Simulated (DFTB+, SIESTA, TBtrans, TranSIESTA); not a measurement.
# Green-function transport: 4,4′-bipyridine between two Au chains (relaxed at zero bias, lead layers held), part 2 of 5

Aim: how much does the transmission of 4,4′-bipyridine between two Au chains (relaxed at zero bias, lead layers held) hang on the level of theory, and what does each level cost? The current runs along the third cell vector; the first and last atoms are layers of the leads.

SIESTA 5.4.2, TranSIESTA 5.4.2, TBtrans 5.4.2, DFTB+ 25.1 and DFTB+ 25.1, with a numpy script; PBE, numerical atomic orbitals (DZP), PseudoDojo norm-conserving files converted to PSML; other levels are named step by step (the session's first sound run).

So far. Step 2 (Relaxation with the leads held): The path lists 9 of the run's 10 geometries; the energy of the last one is missing from the table. From the first geometry to the last the energy changes by -0.338 eV.

### Step 3. The electrode

This step: PBE, numerical atomic orbitals (DZP), PseudoDojo norm-conserving files converted to PSML; periodic bulk run (SIESTA 5.4.2).

System of this step: principal layer of the lead. The cell holds 3 atoms: 3 Au. Its edges and angles: a = 10.335 Å, b = 9.000 Å, c = 7.800 Å, α = 90.0°, β = 90.0°, γ = 90.0°. Vacuum lies along a and b. The structure's axis is c.

The half-infinite leads enter through self-energies, which come from the Hamiltonian of one bulk principal layer. This run also gives the lead's Fermi level, to which the junction is matched.

The input, ELEC.fdf:

```
SystemLabel ELEC
NumberOfAtoms 3
NumberOfSpecies 4
%block ChemicalSpeciesLabel
  1 79 Au
  2 7 N
  3 1 H
  4 6 C
%endblock ChemicalSpeciesLabel
LatticeConstant 1.0 Ang
%block LatticeVectors
  10.335102 0.000000 0.000000
  0.000000 9.000000 0.000000
  0.000000 0.000000 7.800000
%endblock LatticeVectors
AtomicCoordinatesFormat Ang
%block AtomicCoordinatesAndAtomicSpecies
  5.167551 4.500000 1.300000 1
  5.167551 4.500000 3.900000 1
  5.167551 4.500000 6.500000 1
%endblock AtomicCoordinatesAndAtomicSpecies
XC.Functional GGA
XC.Authors PBE
PAO.BasisSize DZP
PAO.EnergyShift 0.01 Ry
PAO.SplitNorm 0.15
Mesh.Cutoff 300 Ry
ElectronicTemperature 300 K
Spin non-polarized
MaxSCFIterations 200
SCF.MustConverge true
SCF.DM.Tolerance 0.0001
SCF.H.Tolerance 0.001 eV
SCF.Mixer.Method Pulay
SCF.Mixer.Weight 0.1
SCF.Mixer.History 10
WriteMullikenPop 1
%block kgrid.MonkhorstPack
  1 0 0 0.0
  0 1 0 0.0
  0 0 40 0.0
%endblock kgrid.MonkhorstPack
Diag.ParallelOverK true
TS.HS.Save true
TS.DE.Save true
```

Command:

```
> OMP_NUM_THREADS=1 mpirun -n 2 siesta ELEC.fdf > dzp.lead.out
```

Log:

```text
[set-up: chosen lines alone; mixer, timer, moment and ruler lines and repeats of a warning are left out throughout]
                           *  WELCOME TO SIESTA  *
reinit: Reading from file ELEC.fdf
reinit: System Label: ELEC
Semicore shell(s) with  8 electrons included in the valence for Au
%block PAO.Basis                 # Define Basis set
# WARNING: This information might be incomplete!
Au                    5                    # Species label, number of l-shells
 n=5   0   1                         # n, l, Nzeta
   2.437
   1.000
 n=6   0   2                         # n, l, Nzeta
   6.130      4.444
   1.000      1.000
 n=5   1   1                         # n, l, Nzeta
   2.867
   1.000
 n=6   1   1                         # n, l, Nzeta
   6.130
   1.000
 n=5   2   2                         # n, l, Nzeta
   4.668      3.122
   1.000      1.000
N                     2                    # Species label, number of l-shells
 n=2   0   2                         # n, l, Nzeta
   3.944      2.617
   1.000      1.000
 n=2   1   2 P   1                   # n, l, Nzeta, Polarization, NzetaPol
   4.781      3.167
   1.000      1.000
H                     1                    # Species label, number of l-shells
 n=1   0   2 P   1                   # n, l, Nzeta, Polarization, NzetaPol
   5.233      3.529
   1.000      1.000
C                     2                    # Species label, number of l-shells
 n=2   0   2                         # n, l, Nzeta
   4.484      3.048
   1.000      1.000
 n=2   1   2 P   1                   # n, l, Nzeta, Polarization, NzetaPol
   5.436      3.692
   1.000      1.000
%endblock PAO.Basis
siesta: System type = chain
initatomlists: Number of atoms, orbitals, and projectors:      3    57    75
redata: Spin configuration                          = none
redata: Mesh Cutoff                                 =   300.0000 Ry
redata: Max. number of SCF Iter                     =      200
Total number of electrons:    57.000000
siesta: k-grid: Number of k-points = 21
Attempting to read DM from file... Failed...
InitMesh: MESH = 108 x 96 x 90 = 933120
InitMesh: Mesh cutoff (required, used) =   300.000   301.801 Ry
[...]
iscf     Eharris(eV)        E_KS(eV)     FreeEng(eV)     dDmax    Ef(eV) dHmax(eV)
   scf:    1   -12036.651874   -12069.793436   -12069.800943  2.848832 -1.172448 18.721892
   scf:    2   -12085.591355   -12078.174177   -12078.185612  0.502007 -2.378043 13.261067
   scf:    3   -12088.148197   -12086.634024   -12086.642645  1.531341 -5.370966  0.906898
   scf:    4   -12086.680174   -12086.687320   -12086.703193  0.134673 -5.140784  0.358314
   scf:    5   -12086.693733   -12086.691772   -12086.707146  0.034852 -5.254993  0.046052
   scf:    6   -12086.691722   -12086.691747   -12086.707150  0.000480 -5.258091  0.051396
   scf:    7   -12086.691329   -12086.691624   -12086.707317  0.008838 -5.247421  0.012815
   scf:    8   -12086.691692   -12086.691659   -12086.707324  0.001088 -5.249597  0.004947
mix: Pulay -- inversion failed, > SVD [rank/size] 4 / 7
   scf:    9   -12086.691680   -12086.691670   -12086.707325  0.000274 -5.250065  0.002575
   scf:   10   -12086.691672   -12086.691671   -12086.707325  0.000036 -5.250128  0.002315
   scf:   11   -12086.691673   -12086.691672   -12086.707326  0.000041 -5.250197  0.002010
   scf:   12   -12086.691680   -12086.691676   -12086.707326  0.000129 -5.250372  0.001066
   scf:   13   -12086.691684   -12086.691680   -12086.707326  0.000141 -5.250654  0.000016
   scf:   14   -12086.691680   -12086.691680   -12086.707326  0.000001 -5.250652  0.000007
SCF Convergence by DM+H criterion
max |DM_out - DM_in|         :     0.0000012184
max |H_out - H_in|      (eV) :     0.0000069807
SCF cycle converged after 14 iterations
[...]
siesta: E_KS(eV) =           -12086.6917
[...]
Max    0.000000    constrained
[...]
siesta: Final energy (eV):
siesta:  Band Struct. =   -1937.234452
siesta:       Kinetic =    3495.392082
siesta:       Hartree =    8980.576234
siesta:         Edftu =       0.000000
siesta:       Eso     =       0.000000
siesta:    Ext. field =       0.000000
siesta:         Exch. =   -2005.524608
siesta:         Corr. =    -120.420172
siesta:     Bulk bias =       0.000000
siesta:   Exch.-corr. =   -2125.944780
siesta:  Ion-electron =  -21869.018265
siesta:       Ion-ion =    -567.696951
siesta:       Ekinion =       0.000000
siesta: D3 dispersion =       0.000000
siesta:         Total =  -12086.691680
siesta:         Fermi =      -5.250652
[...]
WARNING: BASIS_ENTHALPY and BASIS_HARRIS_ENTHALPY files are deprecated. They will be removed in future releases.
[...]
Mulliken Atomic Populations:
Atom #   charge [q] valence [e]  Species
     1    -0.000000   19.000000  Au
     2    -0.000000   19.000000  Au
     3     0.000000   19.000000  Au
--------------------
 Total    -0.000000
[...]
Job completed
Job completed
```

Run time: 14 s. Hardware: 2 MPI ranks of Intel Xeon Platinum 8175M at 2.50GHz (Skylake/Cascade Lake), shared host; peak memory 0.49 GiB.

Numbers from this step:

```
free energy                                    : -12086.7073 eV
Fermi energy                                   : -5.251 eV
orbitals                                       : 57
largest coupling past the next principal layer : 0 eV
```

SIESTA lists orbital radii in bohr. The longest on the lead's atoms, 6.13 bohr, is 3.24 Å, so two such orbitals overlap up to 6.49 Å; the nearest atoms of layers two apart are 10.40 Å apart. The projectors of the pseudopotentials let the Hamiltonian reach a little farther than the overlap.

The open system couples each principal layer to its neighbours alone. The stored Hamiltonian has no element past the next layer.

(Part 2 of 5 ends here.)

[Logs are printed without paths, hosts, clocks, repeated set-up lines and the standing remarks that a program may print on its own settings, such as how far it seeks lower states.]

[Hosts, paths, dates, database ids (printed as entryN), source tags and the programs' standing remarks are cut or masked in the printed files.]

[The hand estimate by Mott's formula is printed only where it lies within 25 % of the full integral.]
